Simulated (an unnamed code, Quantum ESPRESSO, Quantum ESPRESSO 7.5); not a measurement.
## Band edges of 2H-CrTe2, 1 layer under strain

How do the band edges of 2H-CrTe2, 1 layer move against the vacuum when the sheet is stretched?

Program: Quantum ESPRESSO 7.5. Level of theory: plane-wave DFT, PBE, GBRV ultrasoft pseudopotentials (geometry by the unnamed code with PAW datasets; geometry under PBE). Results are calculated unless marked as measured.

Report form: the programs' logs are mostly left out.

### 1. The starting structure

The cell holds 3 atoms: 2 Te and 1 Cr. Its edges and angles: a = 3.690 Å, b = 3.690 Å, c = 18.155 Å, α = 90.0°, β = 90.0°, γ = 120.0°. It derives from CrTe2. Vacuum lies along c.

This sheet is a model structure: its symmetry is held, and its stability is not tested here.

### 2. Relaxation with the unnamed code

A relaxation in the unnamed code fixes the structure of this slab for the runs on it.

File input.yaml:

```yaml
crystal:
  lattice:
    - [3.69, 0.0, 0.0]
    - [-1.845, 3.19563374, 0.0]
    - [0.0, 0.0, 18.1553769981]
  atoms:
    - { symbol: Te, position: [0.3333333333, 0.6666666667, 0.413100758] }
    - { symbol: Cr, position: [0.0, 0.0, 0.5] }
    - { symbol: Te, position: [0.3333333333, 0.6666666667, 0.586899242] }
kpoints:
  mp_grid: { grid: [12, 12, 1] }
hamiltonian:
  xc: pbe
scf:
  occupations: { method: fermi_dirac, width: 0.05 }
  convergence: { dr2_threshold: 1.0e-08 }
efield:
  axis: 3
  dipole_correction: true
  ramp_position: 0.97
  ramp_width: 0.04
relax:
  f_tol: 0.01
  cell: { fix: [c, alpha, beta] }
output:
  write_potential: true
  write_density: true
  volumetric_format: npy
```

Run with:

```
$ dft run input.yaml --threads 4 --pin off --max-ram 8192MiB --backend cpu --events-out ev --progress --plain --runs-dir out
```

It took 18 s on 4 threads of Arm Neoverse V1, shared host; peak memory 0.53 GiB.

The steps of the relaxation:

| step | energy less that of the first step (eV) | largest force component (eV/Å) | pressure (GPa) | volume (Å³) |
| --- | --- | --- | --- | --- |
| 1 | 0.0000 | 0.9277 | -0.48 | 214.09 |
| 2 | -0.1220 | 0.9890 | -2.37 | 201.73 |
| 3 | -0.2492 | 0.3015 | -0.97 | 196.37 |
| 4 | -0.2712 | 0.0794 | 0.18 | 190.02 |
| 5 | -0.2718 | 0.0053 | -0.01 | 190.63 |
| 6* | -0.2702 | 0.0049 | -0.01 | 190.63 |

Relaxation steps marked * repeat the geometry before them on a plane-wave basis chosen anew for their cell, so energy and pressure can jump there.

| cell as run | before | after | change |
| --- | --- | --- | --- |
| a (Å) | 3.690 | 3.482 | -5.6 % |
| b (Å) | 3.690 | 3.482 | -5.6 % |

The atoms that moved most (Å, along periodic axes as changes of fractional coordinates times the final cell, across vacuum about the mean position):

| atom | dx | dy | dz | length |
| --- | --- | --- | --- | --- |
| Te3 | 0.000 | 0.000 | 0.130 | 0.130 |
| Te1 | 0.000 | 0.000 | -0.130 | 0.130 |

Final coordinates:

```xyz
3
Lattice="3.4820 0.0000 0.0000 -1.7410 3.0155 0.0000 0.0000 0.0000 18.1554" Properties=species:S:1:pos:R:3
Te    0.0000    2.0103    7.3702
Cr    0.0000    0.0000    9.0777
Te    0.0000    2.0103   10.7852
```

This step gave:

| Item | Value |
| --- | --- |
| free energy | -17337.8936 eV |
| energy at zero smearing | -17337.8935 eV |
| Fermi energy | 1.603 eV |
| gap by band count | 0.5289 eV |
| symmetry operations | 6 |
| dipole along the normal | 5.03e-5 e·Å |
| vacuum level at the upper face over a Fermi level inside the gap | 4.552 eV |
| vacuum level at the lower face over a Fermi level inside the gap | 4.553 eV |

### 3. Running the series

Under ESM bc1 levels count from the vacuum, or from the mean of the two vacuum levels where the sheet has a dipole, so band edges at unlike strains can be compared.

Level of this step: plane-wave DFT, PBE, GBRV ultrasoft pseudopotentials (Quantum ESPRESSO 7.5).

File run.py:

```python
import json
import numpy as np
from ase import Atoms
from ase.calculators.espresso import Espresso, EspressoProfile

profile = EspressoProfile(command='mpirun -n 4 pw.x -nk 4', pseudo_dir='../pseudo')
pseudopotentials = {'Cr': 'cr_pbe_v1.5.uspp.F.UPF', 'Te': 'te_pbe_v1.uspp.F.UPF'}
system = {'ecutwfc': 40, 'ecutrho': 200, 'occupations': 'smearing', 'smearing': 'fd', 'degauss': 0.002}


def calculator(name, kpts, **extra):
    data = dict(control=dict(tprnfor=True, verbosity='high', disk_io='none'),
                system=system | extra,
                electrons=dict(conv_thr=1e-09, mixing_beta=0.4, mixing_mode='plain',
                               electron_maxstep=100))
    return Espresso(profile=profile, directory=name, pseudopotentials=pseudopotentials, kpts=kpts, input_data=data)


def centre(atoms):
    z = atoms.positions[:, 2]
    atoms.positions[:, 2] -= (z.max() + z.min()) / 2  # ESM wants the slab about z = 0
    return atoms

sheet = Atoms(
    ['Te', 'Cr', 'Te'],
    scaled_positions=[
        [0.3333333333, 0.6666666667, 0.4059524635],
        [0.0000000000, 0.0000000000, 0.4999999711],
        [0.3333333333, 0.6666666667, 0.5940475654]],
    cell=[
        [3.482006855469, 0.000000000000, 0.000000000000],
        [-1.741003427735, 3.015506392988, 0.000000000000],
        [0.000000000000, 0.000000000000, 18.155376998100]],
    pbc=True)

rows = []
for strain in [-0.03, -0.015, 0.0, 0.015, 0.03]:
    atoms = sheet.copy()
    atoms.set_cell(sheet.cell.array * [[1 + strain], [1 + strain], [1]], scale_atoms=True)
    atoms = centre(atoms)
    atoms.calc = calculator(f's{strain:+.3f}', (12, 12, 1), assume_isolated='esm', esm_bc='bc1', nbnd=17)
    energy = atoms.get_potential_energy()
    levels = np.array([atoms.calc.get_eigenvalues(kpt=i) for i in range(len(atoms.calc.get_ibz_k_points()))])
    top, bottom = levels[:, 12].max(), levels[:, 13].min()
    direct = (levels[:, 13] - levels[:, 12]).min()
    rows.append([strain, energy, top, bottom, direct])
    print(f'strain {strain:+.3f}: E = {energy:.5f} eV, valence top {top:.3f}, conduction bottom {bottom:.3f}, '
          f'gap {bottom - top:.3f}, least direct gap {direct:.3f} eV')

x, energy, top, bottom, direct = np.array(rows).T
area = np.linalg.norm(np.cross(*sheet.cell[:2]))
stiffness = np.polyfit(x, energy, 2)[0] / area * 16.0218  # C11 + C12, heights clamped
print(f'valence and conduction edges move by {np.polyfit(x, top, 1)[0]:.2f} and {np.polyfit(x, bottom, 1)[0]:.2f} eV per unit biaxial strain')
print(f'C11 + C12 with clamped heights: {stiffness:.1f} N/m')
json.dump(dict(rows=rows, stiffness=stiffness), open('result.json', 'w'))
```

Run with:

```
$ OMP_NUM_THREADS=1 python run.py
```

Hardware: 4 MPI ranks.

Numbers from this step:

* biaxial stiffness: 127.5 N/m

The band edge from the vacuum level by biaxial strain:

| biaxial strain (%) | valence top (eV) | conduction bottom (eV) |
| --- | --- | --- |
| -3.00 | -4.70 | -4.08 |
| -1.50 | -4.75 | -4.19 |
| 0.00 | -4.80 | -4.28 |
| 1.50 | -4.85 | -4.37 |
| 3.00 | -4.90 | -4.46 |

Table of gap by biaxial strain:

| biaxial strain (%) | on the mesh (eV) | least direct (eV) |
| --- | --- | --- |
| -3.00 | 0.616 | 0.616 |
| -1.50 | 0.562 | 0.562 |
| 0.00 | 0.516 | 0.516 |
| 1.50 | 0.476 | 0.476 |
| 3.00 | 0.443 | 0.443 |

Energy over the lowest against biaxial strain:

| biaxial strain (%) | energy over the lowest (meV) |
| --- | --- |
| -3.00 | 104 |
| -1.50 | 30.7 |
| 0.00 | 0 |
| 1.50 | 6.74 |
| 3.00 | 46.5 |

### 4. The script: PBE, SG15 norm-conserving

Level of this step: plane-wave DFT, PBE, SG15 norm-conserving pseudopotentials (Quantum ESPRESSO 7.5).

run.py, as its differences from the input of step 3:

```diff
@@ -6,4 +6,4 @@
 profile = EspressoProfile(command='mpirun -n 4 pw.x -nk 4', pseudo_dir='../pseudo')
-pseudopotentials = {'Cr': 'cr_pbe_v1.5.uspp.F.UPF', 'Te': 'te_pbe_v1.uspp.F.UPF'}
-system = {'ecutwfc': 40, 'ecutrho': 200, 'occupations': 'smearing', 'smearing': 'fd', 'degauss': 0.002}
+pseudopotentials = {'Cr': 'Cr_ONCV_PBE-1.2.upf', 'Te': 'Te_ONCV_PBE-1.2.upf'}
+system = {'ecutwfc': 60, 'ecutrho': 240, 'occupations': 'smearing', 'smearing': 'fd', 'degauss': 0.002}
 
@@ -40,7 +40,7 @@
     atoms = centre(atoms)
-    atoms.calc = calculator(f's{strain:+.3f}', (12, 12, 1), assume_isolated='esm', esm_bc='bc1', nbnd=17)
+    atoms.calc = calculator(f's{strain:+.3f}', (12, 12, 1), assume_isolated='esm', esm_bc='bc1', nbnd=27)
     energy = atoms.get_potential_energy()
     levels = np.array([atoms.calc.get_eigenvalues(kpt=i) for i in range(len(atoms.calc.get_ibz_k_points()))])
-    top, bottom = levels[:, 12].max(), levels[:, 13].min()
-    direct = (levels[:, 13] - levels[:, 12]).min()
+    top, bottom = levels[:, 22].max(), levels[:, 23].min()
+    direct = (levels[:, 23] - levels[:, 22]).min()
     rows.append([strain, energy, top, bottom, direct])
```

Run with:

```
$ OMP_NUM_THREADS=1 python run.py
```

Hardware: 4 MPI ranks.

Read from the output:

* biaxial stiffness: 123.6 N/m

Table of band edge from the vacuum level by biaxial strain:

| biaxial strain (%) | valence top (eV) | conduction bottom (eV) |
| --- | --- | --- |
| -3.00 | -4.76 | -4.11 |
| -1.50 | -4.81 | -4.22 |
| 0.00 | -4.86 | -4.31 |
| 1.50 | -4.91 | -4.40 |
| 3.00 | -4.96 | -4.48 |

The gap by biaxial strain:

| biaxial strain (%) | on the mesh (eV) | least direct (eV) |
| --- | --- | --- |
| -3.00 | 0.646 | 0.646 |
| -1.50 | 0.592 | 0.592 |
| 0.00 | 0.545 | 0.545 |
| 1.50 | 0.505 | 0.505 |
| 3.00 | 0.471 | 0.471 |

Table of energy over the lowest by biaxial strain:

| biaxial strain (%) | energy over the lowest (meV) |
| --- | --- |
| -3.00 | 88.8 |
| -1.50 | 23.9 |
| 0.00 | 0 |
| 1.50 | 12.4 |
| 3.00 | 56.8 |

### 5. By hand

Under equal strain ε in the plane, E = A (C11 + C12) ε². From the points at ±1.5 %: d²E/dε² = (30.74 + 6.74 − 2 × 0.00) meV / 0.015² = 167 eV, and 167/(2 × 10.500 Å²) × 16.02 = 127 N/m.

### 6. Results

```
C11 + C12, heights clamped, PBE, GBRV ultrasoft                                   : 128 N/m
gap on the mesh at zero strain, PBE, GBRV ultrasoft                               : 0.52 eV
valence top below the vacuum at zero strain, PBE, GBRV ultrasoft                  : 4.80 eV
shift of the valence top per unit biaxial strain, PBE, GBRV ultrasoft             : -3.4 eV
shift of the conduction bottom per unit biaxial strain, PBE, GBRV ultrasoft       : -6.2 eV
C11 + C12, heights clamped, PBE, SG15 norm-conserving                             : 124 N/m
gap on the mesh at zero strain, PBE, SG15 norm-conserving                         : 0.54 eV
valence top below the vacuum at zero strain, PBE, SG15 norm-conserving            : 4.86 eV
shift of the valence top per unit biaxial strain, PBE, SG15 norm-conserving       : -3.2 eV
shift of the conduction bottom per unit biaxial strain, PBE, SG15 norm-conserving : -6.2 eV
```

**Reading.** The sheet's biaxial stiffness comes to 128 N/m and its gap at zero strain to 0.52 eV (PBE, GBRV ultrasoft). From −3 % to +3 % the gap on the mesh goes from 0.62 to 0.44 eV; it is direct at every strain. Heights are clamped under strain, which makes a sheet with several atomic planes too stiff. Zero strain is the PBE cell; under PBE the energy is lowest near +0.6 %, so its stiffness is taken away from its own minimum. Semilocal gaps are too small. Spin-orbit coupling is left out; depending on the atoms that carry the levels of interest, it can split and shift them by tens to hundreds of meV.

[Logs are printed without paths, hosts, clocks, repeated set-up lines and the standing remarks that a program may print on its own settings, such as how far it seeks lower states.]

[Hosts, paths, dates, database ids (printed as entryN), source tags and the programs' standing remarks are cut or masked in the printed files.]

[Maps of the electrostatic potential energy from the unnamed code leave out the sawtooth potential of an applied field or a dipole correction, so their vacuum need not be flat; planar profiles and work functions include it.]
